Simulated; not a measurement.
**Pt(100) / 4 layers Al(100) / Pt(100): conductance against the plane-wave cutoff**

Aim: how far does the plane-wave cutoff move the conductance of Pt(100) / 4 layers Al(100) / Pt(100), and what does each rung cost?

Program: an electronic-structure code. Level of theory: plane-wave DFT, PBE, PAW files; ballistic transport by layer matching (Landauer), zero bias. Results are calculated unless marked as measured.

## 1. The starting structure

The cell holds 12 atoms: 8 Pt and 4 Al. Its edges and angles: a = 2.773 Å, b = 2.773 Å, c = 24.312 Å, α = 90.0°, β = 90.0°, γ = 90.0°. It derives from Pt and Al. Regions: lead, 8 atoms (8 Pt); films, 4 atoms (4 Al). The structure is stacked along c, and the current runs across the ab planes.

## 2. Rung 1

This rung of a ladder sets the plane-wave cutoff to 150 eV, coarser than advised. Energies from -0.27 to 0.27 eV in steps of 0.036 eV cover the slope of the Fermi function at 300 K, so the program can form a conductance.

The input, input.yaml:

```yaml
crystal:
  lattice:
    - [2.7731313745, 0.0, 0.0]
    - [0.0, 2.7731313745, 0.0]
    - [0.0, 0.0, 24.312435605]
  atoms:
    - { symbol: Pt, position: [0.0, 0.0, 0.0403270991] }
    - { symbol: Pt, position: [0.5, 0.5, 0.1209812973] }
    - { symbol: Pt, position: [0.0, 0.0, 0.2016354955] }
    - { symbol: Pt, position: [0.5, 0.5, 0.2822896937] }
    - { symbol: Al, position: [0.0, 0.0, 0.3669625946] }
    - { symbol: Al, position: [0.5, 0.5, 0.4556541982] }
    - { symbol: Al, position: [0.0, 0.0, 0.5443458018] }
    - { symbol: Al, position: [0.5, 0.5, 0.6330374054] }
    - { symbol: Pt, position: [0.0, 0.0, 0.7177103063] }
    - { symbol: Pt, position: [0.5, 0.5, 0.7983645045] }
    - { symbol: Pt, position: [0.0, 0.0, 0.8790187027] }
    - { symbol: Pt, position: [0.5, 0.5, 0.9596729009] }
kpoints:
  mp_grid: { grid: [11, 11, 1] }
hamiltonian:
  xc: pbe
scf:
  occupations: { method: fermi_dirac, width: 0.1 }
output:
  transmission:
    leads: [[0, 1]]
    kmesh: [18, 18]
    e_range: [-0.27, 0.27]
    de: 0.036
basis:
  ecutwfc: 150
```

Command:

```sh
dft run input.yaml --threads 4 --pin off --max-ram 8192MiB --backend cpu --events-out ev --progress --plain --runs-dir out
```

Numbers of over 12 decimals in the logs are rounded to 6 here.

Output:

```text
Warning: basis.ecutwfc = 150 eV is below the records' recommended 420 eV, and the density's cutoff is lower with it unless basis.ecutrho_ratio is high enough to keep the records' density cutoff: compare with a run at a higher cutoff
Warning: basis.ecutrho_ratio 4 (ecutrho = 600 eV, dense FFT grid 12×12×100): the grid does not resolve the core-correction charge of Pt (measure 0.52 e/Å^2.5), Al (0.37); warned from 0.08. The energy and each atom's force then go with where the atoms sit on the grid: [figures from the program's tests cut] If this deck is also warned that a cutoff or its ratio is below what is recommended, mend that before anything be [...]
Engine: dft, aarch64-unknown-linux-gnu
Pseudopotentials: kind: paw
Pseudopotential: Pt, paw, valence charge 18, recommended cutoff 420 eV (normal), Pt.paw
Pseudopotential: Al, paw, valence charge 3, recommended cutoff 420 eV (normal), Al.paw
Functional definition: PBE
  parameter kappa = 0.804
  parameter beta = 0.066725
  exchange = pbe_x(kappa = kappa, mu = beta*pi^2/3)
  correlation = pbe_c(beta = beta)
Crystal: 12 atoms, lattice volume = 186.969 Å³
Basis set: ecut = 150 eV, 757 PW (Γ)
Bands: 94, of which v1, the nominal top of the filled ones, is band 78 counted from 1 (77 counted from 0)
Symmetry: 16 space group operations
Space group: P4/nmm (ITA 129), of the structure as read, at distance tolerance 5.7e-5 Å
k-points: 21 of 121
Non-local potential: Pt, projectors of the file, l = 0: 3, l = 1: 2, l = 2: 2, l = 3: 1
Non-local potential: Al, projectors of the file, l = 0: 2, l = 1: 2, l = 2: 1
PAW form: soft (Blöchl's): semilocal exchange-correlation on the pseudo side does not see the compensation charge
PAW one-centre angular grid: Pt, 590 points (default); XC on 64 Gauss nodes
PAW one-centre angular grid: Al, 110 points (default); XC on 64 Gauss nodes
Initial density: superposition of atomic densities (neutral atoms: chi_scale 0, normalization atom), corrected by the library's trained network
Initial wavefunctions: pseudopotential atomic-orbital guess
Functional: x = pbe(κ = 0.804, μ = 0.219515), c = pbe(β = 0.066725)
SCF iter   1: F=—  HF=-102010.395883 eV  |F-HF|=—  |Δ(HF+E_count)|=         —  Δρ=3.80e-1  dr2=9.51e2  ethr=1.77e-3  ⟨swp⟩=6.1  Hψ=7270  notcnv=0  defer=11
preconditioner: auto → Kerker (q_TF=auto, 2.647 Å⁻¹)  [metal: Δε(μ)=0.030 eV  Ē_g=7.146 eV  σ=0.100 eV  W_gap=0.07  n_scr=64 (ndim 8)  ℏωp=26.0 eV  f_vac=0.000  D(μ)=12.26/eV (n_scr^D=146)]
SCF iter   2: F=—  HF=-101952.812752 eV  |F-HF|=—  |Δ(HF+E_count)|=    5.76e1  Δρ=2.29e-1  dr2=3.73e2  ethr=1.77e-3  ⟨swp⟩=2.0  Hψ=4223  notcnv=0  defer=37
SCF iter   3: F=—  HF=-101920.072553 eV  |F-HF|=—  |Δ(HF+E_count)|=    3.27e1  Δρ=1.31e-2  dr2=7.80e-1  ethr=1.77e-3  ⟨swp⟩=3.1  Hψ=5136  notcnv=0  defer=55
SCF iter   4: F=—  HF=-101920.147339 eV  |F-HF|=—  |Δ(HF+E_count)|=   7.48e-2  Δρ=3.24e-3  dr2=2.66e-1  ethr=5.00e-4  ⟨swp⟩=1.0  Hψ=2289  notcnv=0  defer=56
SCF iter   5: F=—  HF=-101920.139548 eV  |F-HF|=—  |Δ(HF+E_count)|=   7.79e-3  Δρ=1.07e-3  dr2=3.36e-2  ethr=1.71e-4  ⟨swp⟩=1.0  Hψ=1891  notcnv=0  defer=56
SCF iter   6: F=—  HF=-101920.138053 eV  |F-HF|=—  |Δ(HF+E_count)|=   1.50e-3  Δρ=2.63e-4  dr2=7.75e-4  ethr=2.16e-5  ⟨swp⟩=1.0  Hψ=1891  notcnv=0  defer=56
SCF iter   7: F=—  HF=-101920.138059 eV  |F-HF|=—  |Δ(HF+E_count)|=   5.88e-6  Δρ=7.19e-5  dr2=2.48e-4  ethr=4.97e-7  ⟨swp⟩=1.0  Hψ=1892  notcnv=0  defer=56
SCF iter   8: F=—  HF=-101920.138061 eV  |F-HF|=—  |Δ(HF+E_count)|=   2.02e-6  Δρ=2.56e-5  dr2=3.59e-5  ethr=1.59e-7  ⟨swp⟩=1.0  Hψ=1891  notcnv=0  defer=56
SCF iter   9: F=—  HF=-101920.138058 eV  |F-HF|=—  |Δ(HF+E_count)|=   2.89e-6  Δρ=6.27e-6  dr2=9.56e-7  ethr=2.30e-8  ⟨swp⟩=1.0  Hψ=1894  notcnv=0  defer=56
SCF iter  10: F=-101920.138058 eV  HF=-101920.138058 eV  |F-HF|=2.61e-8  |Δ(HF+E_count)|=   1.07e-8  Δρ=1.56e-6  dr2=2.87e-8  ethr=6.41e-11  ⟨swp⟩=7.6  Hψ=5150  notcnv=0
SCF 1 converged in 10 iterations: F = -101920.138058 eV  dr2 = 2.87e-8
  greatest PAW one-centre occupation: 1.157 electrons in one spin orbital (limit 2), on the Pt atom at site 8 (counted from 0), in its partial waves of l = 2
transmission: 220 of 2200 steps passed
transmission: 440 of 2200 steps passed
[...]
transmission: 2200 of 2200 steps passed
Second SCF, for the conductance: iteration 1, dr2 6.527e-2 eV
Second SCF, for the conductance: iteration 2, dr2 3.598e-2 eV
Second SCF, for the conductance: iteration 3, dr2 2.349e-3 eV
Second SCF, for the conductance: iteration 4, dr2 1.237e-4 eV
Second SCF, for the conductance: iteration 5, dr2 1.375e-5 eV
Second SCF, for the conductance: iteration 6, dr2 7.266e-7 eV
Second SCF, for the conductance: iteration 7, dr2 2.947e-8 eV
transmission: 220 of 2200 steps passed
transmission: 440 of 2200 steps passed
[...]
transmission: 2200 of 2200 steps passed
SCF converged after 10 iterations
Free energy (F): -101920.138058 eV
Harris-Foulkes:  -101920.138058 eV  (|F-HF|=2.61e-8)
Internal energy: -101919.799686 eV  (E = F + TS)
E sigma→0 (E₀):  -101919.968872 eV
Entropy (-TS):   -0.338372 eV (-28.198 meV/atom)
Fermi energy:    18.261241 eV
--- Per-component energies (eV) ---
  E_band       = -2005.946758
  E_kinetic    = 5519.838042
  E_local      = -101765.805728  (includes V_loc(G=0)·N_el)
  E_nonlocal   = 896.789562
  E_hartree    = 48924.265422
  E_xc         = -2342.838579
  E_vxc        = -2662.643647  (∫ρ·V_xc dr)
  E_paw        = -77097.721219  (= ΣΔE_a)
  E_vpaw       = -1842.649185  (= ΣTr[D̂ρ^β])
  E_aug_tail   = 0.034930  (compensation charges beyond the density's cutoff)
  E_ewald      = 23945.637884
  E_smearing   = -0.338372  (= −TS)
  E_closure    = 0.000000  (closes the sum)
  Σ components = -101920.138058   (vs F -101920.138058, Δ=0.00e0)
--- Band table (eV; the first three rows and the last of 21) ---
  k-point 0: bands = [... 74 lower, 18.0535, 18.0567, 18.0640, 18.2668, 18.4966, 18.5044, 18.5202, 19.1417, ... 12 higher]
  k-point 1: bands = [... 74 lower, 18.1838, 18.2410, 18.4270, 18.6357, 18.6484, 18.7234, 18.7447, 18.9839, ... 12 higher]
  k-point 2: bands = [... 74 lower, 17.1387, 17.1549, 17.4248, 17.4768, 17.9510, 18.1988, 18.3486, 19.3477, ... 12 higher]
  k-point 20: bands = [... 74 lower, 18.3979, 18.4817, 18.4858, 18.7855, 18.8712, 19.2630, 19.6834, 20.1305, ... 12 higher]
--- Transmission ---
  basis      : 21 plane waves across, 40 finite elements along
  points     : 55, standing for a mesh of 18 x 18
  filling    : by a second SCF (7 iterations) under fermi_dirac of width 0.025852 eV on a mesh of 18 x 18 x 6, whose Fermi level is 18.256541 eV
  energies   : 16 from -0.270000 to 0.270000 eV about the Fermi level, 0.036000 eV apart; the leads are filled to 0.000000 eV, and channels, transmission and decay are at 0.018000 eV
  crystal 0  : Pt1, at the sites [0, 1], period 1.9609 Å, over 15.69 Å; its Hamiltonian steps by up to 26.4 meV: too much for a lead, lay more layers or, if its atoms are ordered, name the step of that order
    offset         : up to 0.0000 Å between an atom of the period and one for which it stands
    filled         : the energies don't show the level at which it is neutral, so that its conductances can be far off (widen output.transmission.e_range or lay more layers, and without a second SCF fill by fermi_dirac at their temperature on more k-points)
    channels       : 9.197531e-1 a spin
    conductance    : 9.2163e14 S/m² at 300 K; may be off by some 0.0 % by where its bands' edges are placed, 8.7 % from the k-mesh
    slowest decay  : 0.1181 /Å at (0.5000, 0.0000)
  junction   : crystal 0 to crystal 0, 0.70 to 23.05 Å
    transmission   : 7.500190e-1 a spin
    conductance    : 7.5117e14 S/m² at 300 K (7.5281e14 on every other point, 7.5124e14 on every other energy)
    error estimate : 0.0 % from the energy spacing and 0.0 % from band edges of the leads and from resonances (wavevectors taken as independent; lower de), 7.7 % from the k-mesh, 2.2 % from the steps of its leads' Hamiltonians or their offsets (lay more layers)
    resistance     : 2.4618e-4 Ω µm² beyond half of each lead's own
```

The job ended after 25 s (4 threads of Arm Neoverse V2, shared host; peak memory 0.93 GiB).

The run finished; it serves as a test, and its numbers are not taken as the result.

## 3. Rung 2

This rung of a ladder sets the plane-wave cutoff to 200 eV, coarser than advised.

Changes to input.yaml since step 2:

```diff
@@ -31,2 +31,2 @@
 basis:
-  ecutwfc: 150
+  ecutwfc: 200
```

Output:

```text
[...]
Crystal: 12 atoms, lattice volume = 186.969 Å³
Basis set: ecut = 200 eV, 1229 PW (Γ)
Bands: 94, of which v1, the nominal top of the filled ones, is band 78 counted from 1 (77 counted from 0)
Symmetry: 16 space group operations
[...]
k-points: 21 of 121
[...]
SCF iter   1: F=—  HF=-102255.612690 eV  |F-HF|=—  |Δ(HF+E_count)|=         —  Δρ=1.35e-1  dr2=8.17e1  ethr=1.77e-3  ⟨swp⟩=5.3  Hψ=6800  notcnv=0  defer=24
[...]
SCF iter   9: F=-102248.173739 eV  HF=-102248.173739 eV  |F-HF|=5.77e-8  |Δ(HF+E_count)|=   8.43e-8  Δρ=2.15e-6  dr2=6.24e-8  ethr=6.41e-11  ⟨swp⟩=6.7  Hψ=5422  notcnv=0
SCF 1 converged in 9 iterations: F = -102248.173739 eV  dr2 = 6.24e-8
[...]
transmission: 188 of 1870 steps passed
transmission: 374 of 1870 steps passed
[...]
transmission: 1870 of 1870 steps passed
Second SCF, for the conductance: iteration 1, dr2 4.771e-2 eV
Second SCF, for the conductance: iteration 2, dr2 2.145e-2 eV
Second SCF, for the conductance: iteration 3, dr2 8.420e-4 eV
Second SCF, for the conductance: iteration 4, dr2 2.592e-5 eV
Second SCF, for the conductance: iteration 5, dr2 5.079e-6 eV
Second SCF, for the conductance: iteration 6, dr2 6.311e-7 eV
Second SCF, for the conductance: iteration 7, dr2 1.110e-8 eV
transmission: 188 of 1870 steps passed
transmission: 374 of 1870 steps passed
[...]
transmission: 1870 of 1870 steps passed
SCF converged after 9 iterations
Free energy (F): -102248.173739 eV
[...]
Internal energy: -102247.713612 eV  (E = F + TS)
E sigma→0 (E₀):  -102247.943675 eV
Entropy (-TS):   -0.460127 eV (-38.344 meV/atom)
Fermi energy:    17.899200 eV
[...]
--- Band table (eV; the first three rows and the last of 21) ---
  k-point 0: bands = [... 74 lower, 17.0859, 17.0859, 17.4428, 17.7348, 17.7348, 17.9531, 18.1476, 18.2069, ... 12 higher]
  k-point 1: bands = [... 74 lower, 17.0938, 17.3383, 17.3580, 17.6686, 17.7101, 17.8019, 17.9671, 18.0362, ... 12 higher]
  k-point 2: bands = [... 74 lower, 17.0123, 17.1876, 17.2513, 17.6007, 17.8719, 18.0746, 18.0787, 18.6485, ... 12 higher]
  k-point 20: bands = [... 74 lower, 18.0993, 18.1488, 18.2080, 18.2427, 18.4538, 18.8981, 19.0769, 19.7005, ... 12 higher]
--- Transmission ---
  basis      : 37 plane waves across, 34 finite elements along
  points     : 55, standing for a mesh of 18 x 18
[...]
channels       : 7.808642e-1 a spin
[...]
slowest decay  : 0.1186 /Å at (0.4444, 0.4444)
  junction   : crystal 0 to crystal 0, 0.70 to 23.05 Å
    transmission   : 5.525169e-1 a spin
[...]
resistance     : 5.2822e-4 Ω µm² beyond half of each lead's own
```

Elapsed: 28 s, on 4 threads; peak memory 1.2 GiB; 1.7 min of CPU time.

The run finished; it serves as a test, and its numbers are not taken as the result.

## 4. Rung 3

This rung of a ladder sets the plane-wave cutoff to 250 eV, coarser than advised.

Changes to input.yaml since step 3:

```diff
@@ -31,2 +31,2 @@
 basis:
-  ecutwfc: 200
+  ecutwfc: 250
```

Output:

```text
[...]
Crystal: 12 atoms, lattice volume = 186.969 Å³
Basis set: ecut = 250 eV, 1659 PW (Γ)
Bands: 94, of which v1, the nominal top of the filled ones, is band 78 counted from 1 (77 counted from 0)
Symmetry: 16 space group operations
[...]
k-points: 21 of 121
[...]
SCF iter   1: F=—  HF=-102323.894217 eV  |F-HF|=—  |Δ(HF+E_count)|=         —  Δρ=3.61e-2  dr2=1.09e1  ethr=1.77e-3  ⟨swp⟩=5.3  Hψ=6783  notcnv=0  defer=26
[...]
SCF iter   8: F=-102323.510246 eV  HF=-102323.510246 eV  |F-HF|=5.14e-8  |Δ(HF+E_count)|=   6.46e-8  Δρ=1.76e-6  dr2=5.35e-8  ethr=6.41e-11  ⟨swp⟩=6.3  Hψ=5581  notcnv=0
SCF 1 converged in 8 iterations: F = -102323.510246 eV  dr2 = 5.35e-8
[...]
transmission: 193 of 1925 steps passed
transmission: 385 of 1925 steps passed
[...]
transmission: 1925 of 1925 steps passed
SCF converged after 8 iterations
Free energy (F): -102323.510246 eV
[...]
Internal energy: -102323.093824 eV  (E = F + TS)
E sigma→0 (E₀):  -102323.302035 eV
Entropy (-TS):   -0.416422 eV (-34.702 meV/atom)
Fermi energy:    17.916931 eV
[...]
--- Band table (eV; the first three rows and the last of 21) ---
  k-point 0: bands = [... 74 lower, 17.0189, 17.3053, 17.5938, 17.6573, 17.6573, 17.8373, 17.9641, 18.2183, ... 12 higher]
  k-point 1: bands = [... 74 lower, 16.9958, 17.2211, 17.2881, 17.6077, 17.6465, 17.6793, 17.9604, 17.9726, ... 12 higher]
  k-point 2: bands = [... 74 lower, 16.9855, 17.0144, 17.0807, 17.4761, 17.8001, 18.0540, 18.1597, 18.6118, ... 12 higher]
  k-point 20: bands = [... 74 lower, 18.3429, 18.3480, 18.3626, 18.4119, 18.4938, 18.9569, 19.1505, 19.7417, ... 12 higher]
--- Transmission ---
  basis      : 37 plane waves across, 35 finite elements along
  points     : 55, standing for a mesh of 18 x 18
  filling    : by the input's occupations and mesh, since the crystals that have channels conduct as metals do. If one of these is a semiconductor, that mesh has misplaced its level
[...]
filled         : 168.0 meV over the level at which it is neutral
    channels       : 1.472222e0 a spin
[...]
slowest decay  : 0.0364 /Å at (0.5000, 0.4444)
  junction   : crystal 0 to crystal 0, 0.70 to 23.05 Å
    transmission   : 5.668906e-1 a spin
[...]
resistance     : 1.0905e-3 Ω µm² beyond half of each lead's own
```

Wall time 12 s (4 threads); peak memory 0.52 GiB.

The run finished; it serves as a test, and its numbers are not taken as the result.

## 5. Rung 4

This rung of a ladder sets the plane-wave cutoff to 300 eV, coarser than advised.

Changes to input.yaml since step 4:

```diff
@@ -31,2 +31,2 @@
 basis:
-  ecutwfc: 250
+  ecutwfc: 300
```

Output:

```text
[...]
Crystal: 12 atoms, lattice volume = 186.969 Å³
Basis set: ecut = 300 eV, 2201 PW (Γ)
Bands: 94, of which v1, the nominal top of the filled ones, is band 78 counted from 1 (77 counted from 0)
Symmetry: 16 space group operations
[...]
k-points: 21 of 121
[...]
SCF iter   1: F=—  HF=-102334.552500 eV  |F-HF|=—  |Δ(HF+E_count)|=         —  Δρ=1.02e-2  dr2=4.35e0  ethr=1.77e-3  ⟨swp⟩=5.3  Hψ=6978  notcnv=0  defer=19
[...]
SCF iter   8: F=-102334.496358 eV  HF=-102334.496358 eV  |F-HF|=4.98e-8  |Δ(HF+E_count)|=   1.31e-8  Δρ=1.26e-6  dr2=5.10e-8  ethr=6.41e-11  ⟨swp⟩=7.0  Hψ=5028  notcnv=0
SCF 1 converged in 8 iterations: F = -102334.496358 eV  dr2 = 5.10e-8
[...]
transmission: 204 of 2035 steps passed
transmission: 407 of 2035 steps passed
[...]
transmission: 2035 of 2035 steps passed
SCF converged after 8 iterations
Free energy (F): -102334.496358 eV
[...]
Internal energy: -102334.070376 eV  (E = F + TS)
E sigma→0 (E₀):  -102334.283367 eV
Entropy (-TS):   -0.425982 eV (-35.498 meV/atom)
Fermi energy:    17.878702 eV
[...]
--- Band table (eV; the first three rows and the last of 21) ---
  k-point 0: bands = [... 74 lower, 16.9025, 17.1891, 17.4706, 17.6377, 17.6377, 17.7115, 17.8424, 18.1725, ... 12 higher]
  k-point 1: bands = [... 74 lower, 16.9452, 17.2063, 17.2765, 17.5943, 17.6119, 17.6516, 17.9338, 17.9410, ... 12 higher]
  k-point 2: bands = [... 74 lower, 16.9748, 17.0218, 17.0769, 17.4646, 17.7900, 18.0303, 18.0707, 18.5983, ... 12 higher]
  k-point 20: bands = [... 74 lower, 18.2504, 18.2606, 18.2694, 18.2917, 18.4699, 18.9342, 19.0552, 19.6810, ... 12 higher]
--- Transmission ---
  basis      : 45 plane waves across, 37 finite elements along
  points     : 55, standing for a mesh of 18 x 18
[...]
filled         : 15.3 meV over the level at which it is neutral
    channels       : 2.126543e0 a spin
[...]
slowest decay  : 0.0245 /Å at (0.4444, 0.1111)
  junction   : crystal 0 to crystal 0, 0.70 to 23.05 Å
    transmission   : 6.097960e-1 a spin
[...]
resistance     : 1.2138e-3 Ω µm² beyond half of each lead's own
```

Wall time 17 s (4 threads); peak memory 0.58 GiB; 58 s of CPU time.

The run finished; it serves as a test, and its numbers are not taken as the result.

## 6. Rung 5

This rung of a ladder sets the plane-wave cutoff to 360 eV, coarser than advised.

Changes to input.yaml since step 5:

```diff
@@ -31,2 +31,2 @@
 basis:
-  ecutwfc: 300
+  ecutwfc: 360
```

Output:

```text
[...]
Crystal: 12 atoms, lattice volume = 186.969 Å³
Basis set: ecut = 360 eV, 2935 PW (Γ)
Bands: 94, of which v1, the nominal top of the filled ones, is band 78 counted from 1 (77 counted from 0)
Symmetry: 16 space group operations
[...]
k-points: 21 of 121
[...]
SCF iter   1: F=—  HF=-102335.687230 eV  |F-HF|=—  |Δ(HF+E_count)|=         —  Δρ=6.94e-3  dr2=4.24e0  ethr=1.77e-3  ⟨swp⟩=5.3  Hψ=7064  notcnv=0  defer=21
[...]
SCF iter   8: F=-102335.633931 eV  HF=-102335.633931 eV  |F-HF|=5.07e-8  |Δ(HF+E_count)|=   1.17e-8  Δρ=1.05e-6  dr2=5.16e-8  ethr=6.41e-11  ⟨swp⟩=7.1  Hψ=4736  notcnv=0
SCF 1 converged in 8 iterations: F = -102335.633931 eV  dr2 = 5.16e-8
[...]
transmission: 222 of 2145 steps passed
transmission: 429 of 2145 steps passed
[...]
transmission: 2145 of 2145 steps passed
SCF converged after 8 iterations
Free energy (F): -102335.633931 eV
[...]
Internal energy: -102335.208552 eV  (E = F + TS)
E sigma→0 (E₀):  -102335.421242 eV
Entropy (-TS):   -0.425379 eV (-35.448 meV/atom)
Fermi energy:    17.878715 eV
[...]
--- Band table (eV; the first three rows and the last of 21) ---
  k-point 0: bands = [... 74 lower, 16.9061, 17.1915, 17.4707, 17.6409, 17.6409, 17.7160, 17.8540, 18.1802, ... 12 higher]
  k-point 1: bands = [... 74 lower, 16.9395, 17.2056, 17.2773, 17.5963, 17.6101, 17.6558, 17.9395, 17.9416, ... 12 higher]
  k-point 2: bands = [... 74 lower, 16.9757, 17.0224, 17.0801, 17.4672, 17.7931, 18.0331, 18.0738, 18.5941, ... 12 higher]
  k-point 20: bands = [... 74 lower, 18.2513, 18.2660, 18.2736, 18.2960, 18.4736, 18.9400, 19.0520, 19.6823, ... 12 higher]
--- Transmission ---
  basis      : 61 plane waves across, 39 finite elements along
  points     : 55, standing for a mesh of 18 x 18
[...]
filled         : 4.3 meV over the level at which it is neutral
    channels       : 2.200617e0 a spin
[...]
slowest decay  : 0.0410 /Å at (0.4444, 0.0556)
  junction   : crystal 0 to crystal 0, 0.70 to 23.05 Å
    transmission   : 5.955192e-1 a spin
[...]
resistance     : 1.2306e-3 Ω µm² beyond half of each lead's own
```

Run time: 24 s. Hardware: 4 threads; peak memory 0.66 GiB; 83 s of CPU time.

The run finished; it serves as a test, and its numbers are not taken as the result.

(Part 1 of 2 ends here.)

[Logs are printed without paths, hosts, clocks, repeated set-up lines and the standing remarks that a program may print on its own settings, such as how far it seeks lower states.]

[Hosts, paths, dates, database ids (printed as entryN), source tags and the programs' standing remarks are cut or masked in the printed files.]
